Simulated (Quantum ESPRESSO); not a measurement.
# Na2S: valence-band photoemission, part 5 of 10

What would valence photoemission of Na2S look like, and what sets its shape?

Quantum ESPRESSO 7.5; DFT, PBE, plane waves, ultrasoft GBRV pseudopotentials, scalar-relativistic.

So far. Step 5 (The base run: bands): At this level the gap is 2.48 eV on the path. Step 5 (The base run: bands): The path shows a direct gap of 2.48 eV (valence top at Γ, conduction bottom at Γ).

The database entry behind the starting cell differs from later determinations by our own check (about 0.15 % long), so it need not match the best structure at ambient conditions.

**6. Other settings: self-consistent run: diagonalization = "rmm-davidson"**

This step: DFT, PBE, plane waves, ultrasoft GBRV pseudopotentials, scalar-relativistic; changed: diagonalization = "rmm-davidson" (Quantum ESPRESSO 7.5).

Some settings are changed to see whether the read-outs move.

File scf.in:

```
&control
  calculation = 'scf'
  prefix = 'pes'
  outdir = './tmp'
  pseudo_dir = './pp'
  tprnfor = .true.
  tstress = .true.
/
&system
  ibrav = 0
  nat = 3
  ntyp = 2
  ecutwfc = 40.0
  ecutrho = 200.0
  occupations = 'smearing'
  nbnd = 22
  smearing = 'fd'
  degauss = 0.00147
/
&electrons
  conv_thr = 1.8e-08
  mixing_beta = 0.5
  electron_maxstep = 120
  diagonalization = 'rmm-davidson'
/
ATOMIC_SPECIES
S 32.0600 s_pbe_v1.4.uspp.F.UPF
Na 22.9898 na_pbe_v1.5.uspp.F.UPF
CELL_PARAMETERS angstrom
 0.000000000 3.273500000 3.273500000
 3.273500000 0.000000000 3.273500000
 3.273500000 3.273500000 0.000000000
ATOMIC_POSITIONS crystal
S 0.000000000 0.000000000 0.000000000
Na 0.750000000 0.750000000 0.750000000
Na 0.250000000 0.250000000 0.250000000
K_POINTS automatic
8 8 8 0 0 0
```

Started as:

```bash
$ OMP_NUM_THREADS=1 mpirun -n 4 pw.x -nk 4 -in scf.in > scf.out
```

Log:

```text
[banner, memory and clock lines left out]
Program PWSCF v.7.5 starts

          URL

     Message from routine setup:
     using ibrav=0 with symmetry is DISCOURAGED, use correct ibrav instead

     G-vector sticks info

     bravais-lattice index     =            0
     lattice parameter (alat)  =       8.7484  a.u.
     unit-cell volume          =     473.4386 (a.u.)^3
     number of atoms/cell      =            3
     number of atomic types    =            2
     number of electrons       =        24.00
     number of Kohn-Sham states=           22
     kinetic-energy cutoff     =      40.0000  Ry
     charge density cutoff     =     200.0000  Ry
     scf convergence threshold =      1.8E-08
     mixing beta               =       0.5000
     number of iterations used =            8  plain     mixing
     Exchange-correlation=  SLA  PW   PBX  PBC
                           (   1   4   3   4   0   0   0)

     celldm(1)=   8.748351  celldm(2)=   0.000000  celldm(3)=   0.000000
     celldm(4)=   0.000000  celldm(5)=   0.000000  celldm(6)=   0.000000

     crystal axes: (cart. coord. in units of alat)
               a(1) = (   0.000000   0.707107   0.707107 )
               a(2) = (   0.707107   0.000000   0.707107 )
               a(3) = (   0.707107   0.707107   0.000000 )

     reciprocal axes: (cart. coord. in units 2 pi/alat)
               b(1) = ( -0.707107  0.707107  0.707107 )
               b(2) = (  0.707107 -0.707107  0.707107 )
               b(3) = (  0.707107  0.707107 -0.707107 )

     PseudoPot. # 1 for S  read from file:
     ./pp/s_pbe_v1.4.uspp.F.UPF
     Pseudo is Ultrasoft + core correction, Zval =  6.0
     Generated by new atomic code, or converted to UPF format
     Using radial grid of  907 points,  6 beta functions with:
                l(1) =   0
                l(2) =   0
                l(3) =   1
                l(4) =   1
                l(5) =   2
                l(6) =   2
     Q(r) pseudized with  8 coefficients,  rinner =    1.300   1.300   1.300
                                                       1.300   1.300

     PseudoPot. # 2 for Na read from file:
     ./pp/na_pbe_v1.5.uspp.F.UPF
     Pseudo is Ultrasoft, Zval =  9.0
     Generated by new atomic code, or converted to UPF format
     Using radial grid of  819 points,  5 beta functions with:
                l(1) =   0
                l(2) =   0
                l(3) =   1
                l(4) =   1
                l(5) =   2
     Q(r) pseudized with  8 coefficients,  rinner =    1.250   1.250   1.250
                                                       1.250   1.250

     atomic species   valence    mass     pseudopotential
     S                 6.00    32.06000     S ( 1.00)
     Na                9.00    22.98980     Na( 1.00)

     48 Sym. Ops., with inversion, found

   Cartesian axes

     site n.     atom                  positions (alat units)
         1        S      tau(   1) = (   0.0000000   0.0000000   0.0000000  )
         2        Na     tau(   2) = (   1.0606602   1.0606602   1.0606602  )
         3        Na     tau(   3) = (   0.3535534   0.3535534   0.3535534  )

     number of k points=    29  Fermi-Dirac smearing, width (Ry)=  0.0015
                       cart. coord. in units 2pi/alat
        k(    1) = (   0.0000000   0.0000000   0.0000000), wk =   0.0039062
        k(    2) = (   0.0883883   0.0883883  -0.0883883), wk =   0.0312500
        k(    3) = (   0.1767767   0.1767767  -0.1767767), wk =   0.0312500
        k(    4) = (   0.2651650   0.2651650  -0.2651650), wk =   0.0312500
        k(    5) = (  -0.3535534  -0.3535534   0.3535534), wk =   0.0156250
        k(    6) = (   0.1767767   0.0000000   0.0000000), wk =   0.0234375
        k(    7) = (   0.2651650   0.0883883  -0.0883883), wk =   0.0937500
        k(    8) = (   0.3535534   0.1767767  -0.1767767), wk =   0.0937500
        k(    9) = (  -0.2651650  -0.4419417   0.4419417), wk =   0.0937500
        k(   10) = (  -0.1767767  -0.3535534   0.3535534), wk =   0.0937500
        k(   11) = (  -0.0883883  -0.2651650   0.2651650), wk =   0.0937500
        k(   12) = (   0.0000000  -0.1767767   0.1767767), wk =   0.0468750
        k(   13) = (   0.3535534   0.0000000   0.0000000), wk =   0.0234375
        k(   14) = (   0.4419417   0.0883883  -0.0883883), wk =   0.0937500
        k(   15) = (  -0.1767767  -0.5303301   0.5303301), wk =   0.0937500
        k(   16) = (  -0.0883883  -0.4419417   0.4419417), wk =   0.0937500
[...]
k(   22) = (   0.3535534   0.1767767   0.0000000), wk =   0.0937500
        k(   23) = (  -0.2651650  -0.4419417   0.6187184), wk =   0.1875000
        k(   24) = (  -0.1767767  -0.3535534   0.5303301), wk =   0.0937500
        k(   25) = (  -0.1767767  -0.5303301   0.7071068), wk =   0.0937500
        k(   26) = (  -0.0883883  -0.4419417   0.6187184), wk =   0.1875000
        k(   27) = (   0.0000000  -0.3535534   0.5303301), wk =   0.0937500
        k(   28) = (  -0.7071068   0.1767767  -0.0000000), wk =   0.0468750
        k(   29) = (  -0.7071068   0.3535534   0.0000000), wk =   0.0234375

     Dense  grid:    22419 G-vectors     FFT dimensions: (  40,  40,  40)

     Smooth grid:    16361 G-vectors     FFT dimensions: (  36,  36,  36)

     Initial potential from superposition of free atoms

     starting charge      23.9874, renormalised to      24.0000
     Starting wfcs are   14 randomized atomic wfcs +    8 random wfcs

     per-process dynamical memory:    29.4 Mb

     Self-consistent Calculation

     iteration #  1     ecut=    40.00 Ry     beta= 0.50
     Davidson diagonalization with overlap
     ethr =  1.00E-02,  avg # of iterations =  7.2

     Threshold (ethr) on eigenvalues was too large:
     Diagonalizing with lowered threshold

     Davidson diagonalization with overlap
     ethr =  8.63E-04,  avg # of iterations =  1.1

     total energy              =    -214.97525603 Ry
     estimated scf accuracy    <       0.20516157 Ry

     iteration #  2     ecut=    40.00 Ry     beta= 0.50
     Davidson diagonalization with overlap
     ethr =  8.55E-04,  avg # of iterations =  2.0

     total energy              =    -215.02385451 Ry
     estimated scf accuracy    <       0.01695282 Ry

     iteration #  3     ecut=    40.00 Ry     beta= 0.50
     RMM-DIIS diagonalization
     ethr =  7.06E-05,  avg # of iterations =  2.7

     total energy              =    -215.02626123 Ry
     estimated scf accuracy    <       0.00239656 Ry

     iteration #  4     ecut=    40.00 Ry     beta= 0.50
     RMM-DIIS diagonalization
     ethr =  9.99E-06,  avg # of iterations =  3.1

     total energy              =    -215.02644608 Ry
     estimated scf accuracy    <       0.00007993 Ry

     iteration #  5     ecut=    40.00 Ry     beta= 0.50
     Davidson diagonalization with overlap
     ethr =  3.33E-07,  avg # of iterations =  7.0

     total energy              =    -215.02645727 Ry
     estimated scf accuracy    <       0.00001077 Ry

     iteration #  6     ecut=    40.00 Ry     beta= 0.50
     RMM-DIIS diagonalization
     ethr =  4.49E-08,  avg # of iterations =  2.7

     total energy              =    -215.02646076 Ry
     estimated scf accuracy    <       0.00000519 Ry

     iteration #  7     ecut=    40.00 Ry     beta= 0.50
     RMM-DIIS diagonalization
     ethr =  2.16E-08,  avg # of iterations =  2.6

     total energy              =    -215.02646120 Ry
     estimated scf accuracy    <       0.00000023 Ry

     iteration #  8     ecut=    40.00 Ry     beta= 0.50
     RMM-DIIS diagonalization
     ethr =  9.78E-10,  avg # of iterations =  2.8

     total energy              =    -215.02646132 Ry
     estimated scf accuracy    <       0.00000003 Ry

     iteration #  9     ecut=    40.00 Ry     beta= 0.50
     RMM-DIIS diagonalization
     ethr =  1.20E-10,  avg # of iterations =  2.9

     End of self-consistent calculation

          k = 0.0000 0.0000 0.0000 (  2085 PWs)   bands (ev):

   -48.4460 -48.4344 -20.3953 -20.3953 -20.3953 -20.3424 -20.3424 -20.3424
    -8.2701   1.8660   1.8660   1.8660   4.3431   9.5873   9.5873   9.5873
    11.1956  11.1956  13.0835  13.0835  13.0835  15.2695

          k = 0.0884 0.0884-0.0884 (  2028 PWs)   bands (ev):

   -48.4455 -48.4348 -20.3940 -20.3934 -20.3934 -20.3454 -20.3445 -20.3445
    -8.2363   1.4955   1.8456   1.8456   4.8193   9.3635   9.6812   9.6812
    10.8233  10.8233  12.6419  13.9086  13.9086  15.7982

          k = 0.1768 0.1768-0.1768 (  2009 PWs)   bands (ev):

   -48.4442 -48.4361 -20.3902 -20.3880 -20.3880 -20.3536 -20.3505 -20.3505
    -8.1527   0.8684   1.7979   1.7979   5.6951   8.9023   9.5087   9.5087
    10.9876  10.9876  12.1757  15.4242  15.4243  17.0469

          k = 0.2652 0.2652-0.2652 (  2024 PWs)   bands (ev):

   -48.4423 -48.4379 -20.3840 -20.3798 -20.3798 -20.3640 -20.3594 -20.3594
    -8.0663   0.3996   1.7522   1.7522   6.3898   8.4854   9.1452   9.1452
    11.9958  11.9958  12.3949  15.2013  15.2013  15.3826

          k =-0.3536-0.3536 0.3536 (  2036 PWs)   bands (ev):

   -48.4401 -48.4401 -20.3774 -20.3723 -20.3705 -20.3705 -20.3689 -20.3689
    -8.0296   0.2301   1.7339   1.7339   6.6442   8.3078   9.0033   9.0033
    13.0375  13.2192  13.2192  13.7350  13.7350  14.1787

          k = 0.1768 0.0000 0.0000 (  2029 PWs)   bands (ev):

   -48.4454 -48.4350 -20.3969 -20.3969 -20.3856 -20.3540 -20.3413 -20.3413
    -8.2251   1.4763   1.7920   1.7920   4.9649   9.2407   9.7941   9.7941
    10.0355  11.4007  13.4310  13.4310  13.7533  15.9472

          k = 0.2652 0.0884-0.0884 (  2020 PWs)   bands (ev):

   -48.4445 -48.4359 -20.3969 -20.3964 -20.3756 -20.3661 -20.3430 -20.3425
    -8.1582   1.0148   1.7226   1.7356   5.6683   8.9048   9.2078   9.8654
    10.3206  11.5734  12.9468  14.3918  15.1870  16.9922

          k = 0.3536 0.1768-0.1768 (  2008 PWs)   bands (ev):

   -48.4429 -48.4374 -20.3936 -20.3917 -20.3786 -20.3647 -20.3494 -20.3478
    -8.0726   0.5589   1.6427   1.6779   6.4174   8.3117   9.0750   9.5601
    11.0741  12.4050  12.8390  14.8660  15.4051  16.7600

          k =-0.2652-0.4419 0.4419 (  2015 PWs)   bands (ev):

[...]
11.9817  13.2061  13.5876  13.8514  13.8961  15.6586

          k =-0.1768-0.3536 0.3536 (  2024 PWs)   bands (ev):

[...]
11.7737  12.7961  13.3739  13.6144  15.4856  15.5409

          k =-0.0884-0.2652 0.2652 (  2018 PWs)   bands (ev):

[...]
10.6406  12.2056  12.8158  14.6538  15.6883  16.7885

          k = 0.0000-0.1768 0.1768 (  2015 PWs)   bands (ev):

[...]
10.0619  11.2837  13.0832  13.6327  15.3092  16.6104

          k = 0.3536 0.0000 0.0000 (  2020 PWs)   bands (ev):

[...]
10.3574  12.0088  14.3119  14.3120  14.4866  17.5052

          k = 0.4419 0.0884-0.0884 (  2021 PWs)   bands (ev):

[...]
10.8971  12.7383  13.7893  14.6030  15.8020  15.9750

          k =-0.1768-0.5303 0.5303 (  2020 PWs)   bands (ev):

[...]
11.2421  13.3096  13.8355  14.1170  15.0110  16.4394

          k =-0.0884-0.4419 0.4419 (  2022 PWs)   bands (ev):

[...]
11.5534  11.8845  14.2083  15.1338  15.6870  15.8072

          k = 0.0000-0.3536 0.3536 (  2017 PWs)   bands (ev):

[...]
k = 0.5303-0.0000 0.0000 (  2028 PWs)   bands (ev):

[...]
k =-0.0884-0.6187 0.6187 (  2032 PWs)   bands (ev):

[...]
k = 0.0000-0.5303 0.5303 (  2033 PWs)   bands (ev):

[...]
k =-0.7071 0.0000 0.0000 (  2044 PWs)   bands (ev):

[...]
k = 0.3536 0.1768 0.0000 (  2024 PWs)   bands (ev):

[...]
k =-0.2652-0.4419 0.6187 (  2025 PWs)   bands (ev):

[...]
k =-0.1768-0.3536 0.5303 (  2026 PWs)   bands (ev):

[...]
k =-0.1768-0.5303 0.7071 (  2035 PWs)   bands (ev):

[...]
11.2842  13.1071  13.8964  14.5513  15.1978  16.0741

          k =-0.0884-0.4419 0.6187 (  2024 PWs)   bands (ev):

   -48.4408 -48.4394 -20.4139 -20.4068 -20.3845 -20.3573 -20.3362 -20.3336
    -7.9648   0.6382   1.0291   1.4340   6.6132   8.3973   9.1646   9.9897
    11.5126  12.6696  13.8594  14.9337  15.8035  15.9985

          k = 0.0000-0.3536 0.5303 (  2025 PWs)   bands (ev):

   -48.4407 -48.4395 -20.4123 -20.4022 -20.3724 -20.3696 -20.3422 -20.3330
    -7.9762   0.6860   0.9514   1.5186   6.9541   8.1094   9.0841   9.9049
    11.7402  11.7884  14.7041  14.7661  15.6397  16.2180

          k =-0.7071 0.1768-0.0000 (  2032 PWs)   bands (ev):

   -48.4415 -48.4387 -20.4191 -20.4081 -20.3959 -20.3457 -20.3343 -20.3298
    -7.9537   0.5259   1.2308   1.3463   6.1119   8.2167   9.9308  10.2208
    11.8309  13.3091  13.7226  14.0018  15.2884  16.4157

          k =-0.7071 0.3536 0.0000 (  1984 PWs)   bands (ev):

   -48.4401 -48.4401 -20.4161 -20.4111 -20.3709 -20.3709 -20.3324 -20.3317
    -7.9531   0.8524   0.8524   1.2876   6.6751   9.0672   9.0672   9.1386
    12.4303  12.4303  13.7867  14.0041  16.3624  17.0196

     the Fermi energy is     3.1909 ev

!    total energy              =    -215.02646133 Ry
     estimated scf accuracy    <          2.4E-09 Ry
     smearing contrib. (-TS)   =       0.00000000 Ry
     internal energy E=F+TS    =    -215.02646133 Ry

     The total energy is F=E-TS. E is the sum of the following terms:
     one-electron contribution =    -162.95300344 Ry
     hartree contribution      =      86.86196273 Ry
     xc contribution           =     -37.29026760 Ry
     ewald contribution        =    -101.64515303 Ry

     convergence has been achieved in   9 iterations

     Forces acting on atoms (cartesian axes, Ry/au):

     atom    1 type  1   force =     0.00000000   -0.00000000    0.00000000
     atom    2 type  2   force =    -0.00000000   -0.00000000    0.00000000
     atom    3 type  2   force =     0.00000000    0.00000000   -0.00000000

     Total force =     0.000000     Total SCF correction =     0.000000

     Computing stress (Cartesian axis) and pressure

          total   stress  (Ry/bohr**3)                   (kbar)     P=        3.99
   0.00002710  -0.00000000  -0.00000000            3.99       -0.00       -0.00
  -0.00000000   0.00002710  -0.00000000           -0.00        3.99       -0.00
  -0.00000000  -0.00000000   0.00002710           -0.00       -0.00        3.99

     XML data file, charge density, pseudopotentials, collected wavefunctions

                                        0.00s GPU  (     360 calls)
```

It took 6.9 s on 4 MPI ranks of Arm Neoverse V2, shared host.

Numbers from this step:

```yaml
fermi_energy: 3.191 eV
pressure: 0.399 GPa
```

Against step 2 (now other solver), the free energy stays within 0.05 meV an atom and the gap on the k-mesh stays at 2.48 eV. The two runs end at the same energy.

(Continued in part 6 of 10.)

[Logs are printed without paths, hosts, clocks, repeated set-up lines and the standing remarks that a program may print on its own settings, such as how far it seeks lower states.]

[Hosts, paths, dates, database ids (printed as entryN), source tags and the programs' standing remarks are cut or masked in the printed files.]

[Maps of the electrostatic potential energy from the unnamed code leave out the sawtooth potential of an applied field or a dipole correction, so their vacuum need not be flat; work functions include it.]

[Peak lists hold at most the 14 tallest peaks of each spectrum; further lines can be left out.]
